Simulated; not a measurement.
## PtC (model cell, started as NiAs type): phonon inputs changed

Aim: a phonon run on PtC (model cell, started as NiAs type) at the usual settings, then tests of other inputs against it.

Calculated with an electronic-structure code; DFT PBEsol, scalar-relativistic, plane waves, PAW.

The structure was built from a prototype and need not be the compound's stable phase.

### Step 1. Starting point

Symmetry: P6_3/mmc, No. 194, hexagonal system. Conventional cell: a = 3.115 Å, b = 3.115 Å, c = 5.187 Å, α = 90.00°, β = 90.00°, γ = 120.00°. Pt has 6 C at 2.22 Å nearest. Nearest to C lie 6 Pt at 2.22 Å. Farther neighbours are not listed.

### Step 2. Response at finite wavevector

The cell comes from relaxations at this level that are not shown. Stability and thermal properties need the whole zone. Linear response on a 3×3×2 q mesh gives force constants as far as a supercell of that size would.

Input file input.yaml:

```yaml
crystal:
  lattice:
    - [3.1153338582, -3.085e-06, 0.0]
    - [-1.5576642574, 2.697959805, 0.0]
    - [0.0, 0.0, 5.186655658]
  atoms:
    - { symbol: Pt, position: [0.0, 0.0, 0.0] }
    - { symbol: Pt, position: [0.0, 0.0, 0.5] }
    - { symbol: C, position: [0.3333333333, 0.6666666667, 0.25] }
    - { symbol: C, position: [0.6666666667, 0.3333333333, 0.75] }
kpoints:
  mp_grid: { grid: [15, 15, 8] }
hamiltonian:
  xc: pbesol
scf:
  occupations: { method: methfessel_paxton, width: 0.15 }
output:
  eigenvalues: true
phonons:
  method: dfpt
  qmesh: [3, 3, 2]
  temperatures: { t_max: 1000, t_step: 50 }
  qpath:
    path:
      - [[0.0, 0.0, 0.0], [0.5, 0.0, 0.0], [0.33333333, 0.33333333, 0.0], [0.0, 0.0, 0.0], [0.0, 0.0, 0.5], [0.5, 0.0, 0.5], [0.33333333, 0.33333333, 0.5], [0.0, 0.0, 0.5]]
      - [[0.5, 0.0, 0.5], [0.5, 0.0, 0.0]]
      - [[0.33333333, 0.33333333, 0.5], [0.33333333, 0.33333333, 0.0]]
    npoints: 10
```

On the command line:

```console
$ dft run input.yaml --threads 4 --pin off --max-ram 7168MiB --backend cpu --events-out ev --progress --plain --runs-dir out
```

Numbers of over 12 decimals in the logs are rounded to 6 here.

What it wrote:

```text
Warning: phonons: the dynamical matrix that this run interpolates holds no multipole term above the dipole-dipole one, and a site of this crystal is no centre of inversion, so its interpolated transverse optical and acoustic branches and sound speeds can stay off near Gamma, and the density of states and the thermodynamics with them. What a run solves at a wave vector of phonons.qpoints, Gamma apart, where the deck admits one, is free of this, and under fd what a larger phonons.supercell samples
Engine: dft, x86_64-unknown-linux-gnu
Pseudopotentials: kind: paw
Pseudopotential: Pt, paw, valence charge 18, recommended cutoff 420 eV (normal), Pt.paw
Pseudopotential: C, paw, valence charge 4, recommended cutoff 420 eV (normal), C.paw
Functional definition: PBEsol
  exchange = pbesol_x
  correlation = pbesol_c
Crystal: 4 atoms, lattice volume = 43.594 Å³
Basis set: ecut = 420 eV, 869 PW (Γ), exchange–correlation on 48×48×72 points (8 copies of the dense FFT grid, shifted against one another)
Bands: 27, of which v1, the nominal top of the filled ones, is band 22 counted from 1 (21 counted from 0)
Symmetry: 24 space group operations
k-points: 135 of 1800
Non-local potential: Pt, projectors of the file, l = 0: 3, l = 1: 2, l = 2: 2, l = 3: 1
Non-local potential: C, projectors of the file, l = 0: 2, l = 1: 2, l = 2: 1
PAW form: soft (Blöchl's): semilocal exchange-correlation on the pseudo side does not see the compensation charge
PAW frozen core: Pt, regenerated for the run's functional, and the local potential with it (the file was generated under x = pbe(κ = 0.804, μ = 0.219515), c = pbe(β = 0.066725))
PAW frozen core: C, regenerated for the run's functional, and the local potential with it (the file was generated under x = pbe(κ = 0.804, μ = 0.219515), c = pbe(β = 0.066725))
PAW one-centre angular grid: Pt, 590 points (default); XC on 64 Gauss nodes
PAW one-centre angular grid: C, 110 points (default); XC on 64 Gauss nodes
Initial density: superposition of atomic densities (neutral atoms: chi_scale 0, normalization atom), corrected by the library's trained network
Initial wavefunctions: pseudopotential atomic-orbital guess
Functional: x = pbesol(κ = 0.804, μ = 0.123457), c = pbesol(β = 0.046)
SCF iter   1: F=—  HF=-25256.142920 eV  |F-HF|=—  |Δ(HF+E_count)|=         —  Δρ=8.73e-3  dr2=2.01e-2  ethr=1.77e-3  ⟨swp⟩=5.2  Hψ=14246  notcnv=0
preconditioner: auto → Kerker (q_TF=auto, 2.733 Å⁻¹)  [metal: Δε(μ)=0.005 eV  Ē_g=9.135 eV  σ=0.150 eV  W_gap=0.03  n_scr=22 (ndim 8)  ℏωp=29.8 eV  f_vac=0.000  D(μ)=2.63/eV (n_scr^D=22)]
SCF iter   2: F=—  HF=-25256.140160 eV  |F-HF|=—  |Δ(HF+E_count)|=   2.76e-3  S|Δr|=    0.00e0  Δρ=4.55e-3  dr2=5.79e-3  ethr=4.56e-5  ⟨swp⟩=1.9  Hψ=5582  notcnv=0
SCF iter   3: F=—  HF=-25256.138490 eV  |F-HF|=—  |Δ(HF+E_count)|=   1.67e-3  S|Δr|=    0.00e0  Δρ=7.38e-4  dr2=2.48e-4  ethr=1.32e-5  ⟨swp⟩=2.0  Hψ=5442  notcnv=0
SCF iter   4: F=—  HF=-25256.138444 eV  |F-HF|=—  |Δ(HF+E_count)|=   4.64e-5  S|Δr|=    0.00e0  Δρ=1.80e-4  dr2=1.24e-5  ethr=5.63e-7  ⟨swp⟩=2.0  Hψ=5279  notcnv=0
SCF iter   5: F=—  HF=-25256.138451 eV  |F-HF|=—  |Δ(HF+E_count)|=   7.40e-6  S|Δr|=    0.00e0  Δρ=4.51e-5  dr2=9.41e-7  ethr=2.81e-8  ⟨swp⟩=1.5  Hψ=3948  notcnv=0
SCF iter   6: F=—  HF=-25256.138450 eV  |F-HF|=—  |Δ(HF+E_count)|=   1.18e-6  S|Δr|=    0.00e0  Δρ=8.07e-6  dr2=1.85e-8  ethr=2.14e-9  ⟨swp⟩=2.0  Hψ=5195  notcnv=0
SCF iter   7: F=—  HF=-25256.138450 eV  |F-HF|=—  |Δ(HF+E_count)|=   7.13e-9  S|Δr|=    0.00e0  Δρ=1.41e-6  dr2=7.35e-10  ethr=4.19e-11  ⟨swp⟩=2.1  Hψ=5386  notcnv=0
SCF iter   8: F=—  HF=-25256.138450 eV  |F-HF|=—  |Δ(HF+E_count)|=  1.46e-11  S|Δr|=    0.00e0  Δρ=2.81e-7  dr2=2.71e-11  ethr=1.67e-12  ⟨swp⟩=2.1  Hψ=5584  notcnv=0
SCF iter   9: F=-25256.138450 eV  HF=-25256.138450 eV  |F-HF|=1.46e-11  |Δ(HF+E_count)|=  1.46e-11  S|Δr|=    0.00e0  Δρ=6.80e-8  dr2=1.84e-12  ethr=1.00e-12  ⟨swp⟩=7.3  Hψ=16154  notcnv=0
SCF 1 converged in 9 iterations: F = -25256.138450 eV  dr2 = 1.84e-12
  greatest PAW one-centre occupation: 1.000 electrons in one spin orbital (limit 2), on the Pt atom at site 1 (counted from 0), in its partial waves of l = 0
Initial density: read from a saved state, or passed on in memory by an earlier SCF of this step, an earlier step, the calling program or the single point that the run made first
iter 1 solved again at ethr=4.91e-8 eV; its pass at ethr=3.10e-3 eV (dr2=2.16e-5 eV) is discarded
SCF iter   1: F=—  HF=-25256.138446 eV  |F-HF|=—  |Δ(HF+E_count)|=         —  Δρ=4.85e-7  dr2=8.46e-11  ethr=4.91e-8  ⟨swp⟩=3.7  Hψ=23883  notcnv=0
eigensolver tolerance schedule: the retry pair's looser diagonalisation over-reported the residual by 255273.28 of it (diagonalisation noise at an unbounded share of the residual, at the tolerance the schedule requests for it); recorded, not acted on — ethr = c·dr2/N_el stays at c = 1.0e-1
preconditioner: auto → Kerker (q_TF=auto, 2.733 Å⁻¹)  [metal: Δε(μ)=0.007 eV  Ē_g=9.127 eV  σ=0.150 eV  W_gap=0.04  n_scr=22 (ndim 8)  ℏωp=29.8 eV  f_vac=0.000  D(μ)=2.64/eV (n_scr^D=22)]
SCF iter   2: F=—  HF=-25256.138450 eV  |F-HF|=—  |Δ(HF+E_count)|=   4.49e-6  S|Δr|=    0.00e0  Δρ=2.56e-7  dr2=2.58e-11  ethr=1.00e-12  ⟨swp⟩=3.9  Hψ=9982  notcnv=0
SCF iter   3: F=—  HF=-25256.138450 eV  |F-HF|=—  |Δ(HF+E_count)|=  1.09e-11  S|Δr|=    0.00e0  Δρ=1.69e-7  dr2=1.17e-11  ethr=1.00e-12  ⟨swp⟩=2.7  Hψ=8106  notcnv=0
SCF iter   4: F=-25256.138450 eV  HF=-25256.138450 eV  |F-HF|=1.09e-11  |Δ(HF+E_count)|=  1.09e-11  S|Δr|=    0.00e0  Δρ=8.16e-8  dr2=2.88e-12  ethr=1.00e-12  ⟨swp⟩=2.0  Hψ=7159  notcnv=0
SCF 2 converged in 4 iterations: F = -25256.138450 eV  dr2 = 2.88e-12
phonons: the bands overlap, so this run is a metal and interpolates without the dipole-dipole term. If the crystal is really an insulator or semiconductor, its LO-TO splitting is missing
NSCF: frozen V_eff on 135 k-points
NSCF: frozen V_eff on 901 k-points
DFPT response loops at q = (0, 0, 0) (fractional): preconditioner auto → Kerker (q_TF=auto, 2.733 Å⁻¹) (partly filled bands, converged f_vac=0.000); β = 1.00, the filter's whole step (`scf.mixing.beta` (0.50) is not read by the response loops under this deck's `scf.mixing.preconditioner`; to damp them name `kerker` or `kerker_dos`, under which they read `scf.mixing.beta`, and type it under 1.00, their step now; both keys bind the ground state too); Broyden in place of MSR1
NSCF: frozen V_eff on 1802 k-points
DFPT response loops at q = (0, 0, -0.5) (fractional): mixed as the last ones told, above
NSCF: frozen V_eff on 3600 k-points
DFPT response loops at q = (0, 0.333333, 0) (fractional): mixed as the last ones told, above
NSCF: frozen V_eff on 3600 k-points
DFPT response loops at q = (0, 0.333333, -0.5) (fractional): mixed as the last ones told, above
NSCF: frozen V_eff on 3600 k-points
DFPT response loops at q = (0.333333, 0.333333, 0) (fractional): mixed as the last ones told, above
NSCF: frozen V_eff on 3600 k-points
DFPT response loops at q = (0.333333, 0.333333, -0.5) (fractional): mixed as the last ones told, above
SCF converged after 9 iterations
Stability not checked: this state was not tested for a lower state beside it, because cold or Methfessel-Paxton smearing, or corrected tetrahedra, fill the levels in a way that the test cannot read (fill_not_monotonic; see scf.lower_state_search)
Free energy (F): -25256.138450 eV
Harris-Foulkes:  -25256.138450 eV  (|F-HF|=1.46e-11)
Internal energy: -25256.136137 eV  (E = F + TS)
E sigma→0 (E₀):  -25256.137872 eV
Entropy (-TS):   -0.002313 eV (-0.578 meV/atom)
Fermi energy:    20.019306 eV
--- Per-component energies (eV) ---
  E_band       = -320.720162
  E_kinetic    = 1446.322742
  E_local      = -3521.674131  (includes V_loc(G=0)·N_el)
  E_nonlocal   = 457.373513
  E_hartree    = 1306.259961
  E_xc         = -615.121575
  E_vxc        = -722.323024  (∫ρ·V_xc dr)
  E_paw        = -18821.299145  (= ΣΔE_a)
  E_vpaw       = -592.939610  (= ΣTr[D̂ρ^β])
  E_aug_tail   = 0.000491  (compensation charges beyond the density's cutoff)
  E_ewald      = -5508.614156
  E_core_change = 0.616163  (= ΣΔE_core)
  E_smearing   = -0.002313  (= −TS)
  E_closure    = 0.000000  (closes the sum)
  Σ components = -25256.138450   (vs F -25256.138450, Δ=0.00e0)
--- Band table (eV; the first three rows and the last of 135) ---
  k-point 0: bands = [... 18 lower, 17.9532, 17.9532, 19.6326, 19.7181, 19.7181, 21.1298, 25.1183, 25.1183, ... 1 higher]
  k-point 1: bands = [... 18 lower, 17.6861, 17.6861, 19.4282, 20.1173, 20.1173, 20.7172, 24.9520, 24.9520, ... 1 higher]
  k-point 2: bands = [... 18 lower, 17.2013, 17.2013, 18.9443, 19.8068, 20.9522, 20.9522, 24.4788, 24.4788, ... 1 higher]
  k-point 134: bands = [... 18 lower, 17.4990, 17.4990, 19.7846, 19.7846, 19.8784, 19.8784, 24.8407, 24.8407, ... 1 higher]
--- Phonons (Γ-DFPT): 4 representative perturbations + reference (Σ response iterations 14) ---
  ASR residual: 6.567e-5 → 0.000e0 eV/Å²; symmetrization residual: 9.534e-7 eV/Å²
  ASR residual per site (eV/Å²): 6.57e-5 6.57e-5 1.78e-5 1.78e-5
  Γ frequencies (cm⁻¹): -341.61 -23.74 -23.74 0.00 0.00 0.00 203.15 387.56 387.56 437.86 437.86 504.71
--- Phonons (arbitrary-q DFPT): 6 irreducible q on the 3×3×2 mesh ---
  q = [0.0000, 0.0000, 0.0000] (star 1, of the zone-centre solve; hermiticity 9.56e-8, symmetrization 2.77e-8): -341.61 -23.74 -23.74 -0.00 -0.00 0.00 203.15 387.56 387.56 437.86 437.86 504.71
  q = [0.0000, 0.0000, -0.5000] (star 1, 4 solved perturbations in 1793 linear systems a pass and spin channel, the states on 901 of 1800 k-point pairs; hermiticity 1.87e-7, symmetrization 6.65e-8): -31.60 -31.60 -31.60 -31.60 64.00 64.00 215.85 215.85 418.96 418.96 418.96 418.96
  q = [0.0000, 0.3333, 0.0000] (star 6, 6 solved perturbations in 7410 linear systems a pass and spin channel, the states on 1800 of 1800 k-point pairs; hermiticity 7.50e-8, symmetrization 5.85e-8): -122.78 66.56 73.02 76.52 109.53 138.87 214.58 363.89 367.85 451.36 478.14 526.89
  q = [0.0000, 0.3333, -0.5000] (star 6, 6 solved perturbations in 7410 linear systems a pass and spin channel, the states on 1800 of 1800 k-point pairs; hermiticity 1.37e-7, symmetrization 5.91e-8): 44.06 44.06 53.40 53.40 118.51 118.51 207.66 207.66 434.19 434.19 533.38 533.38
  q = [0.3333, 0.3333, 0.0000] (star 2, 4 solved perturbations in 3478 linear systems a pass and spin channel, the states on 1800 of 1800 k-point pairs; hermiticity 9.24e-8, symmetrization 4.70e-8): -53.83 -53.83 40.37 129.56 129.56 216.19 300.22 300.22 396.34 471.15 471.15 559.52
  q = [0.3333, 0.3333, -0.5000] (star 2, 4 solved perturbations in 3478 linear systems a pass and spin channel, the states on 1800 of 1800 k-point pairs; hermiticity 1.95e-7, symmetrization 4.24e-8): 108.78 108.78 111.06 111.06 111.11 111.11 228.89 228.89 477.23 477.23 544.88 544.88
  sum rule: each row above includes the acoustic sum rule's correction from the zone centre's row sums; it moved no ω² by more than (0.64 cm⁻¹)²
  mesh force constants: q→R imaginary residual 1.15e-16; ASR residual 6.567e-5 → 0.000e0 eV/Å²; symmetrization residual 1.066e-14 eV/Å²
  interpolated dispersion: 93 rows × 12 modes
  density of states and harmonic sums: on the 24×24×12 q-mesh, interpolated from the force constants of a 3×3×2 supercell (no non-analytic term)
  largest difference from the sums on the solved wave vectors: F 1.29e-2 eV, S 2.53e-5 and C_V 1.43e-5 eV/K
  zero-point energy: 0.174913 eV/cell   skipped modes (ω ≤ 0): 583, of them read as no rigid motion or as one in doubt: 580 (1.255e0 modes/cell left out, lowest -341.61 cm⁻¹)   left out of the sums: 1.05e-1 of the cell's modes: C_V's classical limit lies that fraction below 3 k_B per atom; for a crystal, a wire or a layer, F and S can be off by more, and a phonons.interpolated_qmesh denser along its periods is the remedy for the sampling
```

It took 16 min on 4 threads of Intel Xeon 6975P-C (Granite Rapids), shared host; peak memory 4.5 GiB.

This step gave:

* volume per atom: 10.90 Å³
* gap on the k-mesh: 0 eV
* sum-rule residual before enforcement: 6.57e-5 eV/Å²
* lowest frequency on the path: -341.6 cm⁻¹
* point group: 6/mmm
* highest frequency on the path or at a solved wavevector: 569 cm⁻¹
* highest optical mode at the zone centre (no LO-TO term): 504.7 cm⁻¹
* lowest optical zone-centre mode: -341.6 cm⁻¹
* lowest mode on the q mesh (acoustic modes at Γ apart): -341.6 cm⁻¹

Frequencies (cm⁻¹) solved at each irreducible wavevector; negative means imaginary. Frequencies by wavevector, by row:

```
q in reciprocal lattice units  star  mode 1  mode 2  mode 3  mode 4  mode 10  mode 11  mode 12
                        0 0 0     1  -341.6   -23.7   -23.7       0    437.9    437.9    504.7
                     0 0 -0.5     1   -31.6   -31.6   -31.6   -31.6      419      419      419
                   0 0.3333 0     6  -122.8    66.6      73    76.5    451.4    478.1    526.9
                0 0.3333 -0.5     6    44.1    44.1    53.4    53.4    434.2    533.4    533.4
              0.3333 0.3333 0     2   -53.8   -53.8    40.4   129.6    471.1    471.1    559.5
           0.3333 0.3333 -0.5     2   108.8   108.8   111.1   111.1    477.2    544.9    544.9
```

Symmetry leaves 6 wavevectors to solve. The lowest mode among them, the acoustic zeros apart, lies at Γ and is imaginary, 341.6i cm⁻¹, so the energy falls along it.

(Continued in part 2 of 2.)

[Logs are printed without paths, hosts, clocks, repeated set-up lines and the standing remarks that a program may print on its own settings, such as how far it seeks lower states.]

[Hosts, paths, dates, database ids (printed as entryN), source tags and the programs' standing remarks are cut or masked in the printed files.]
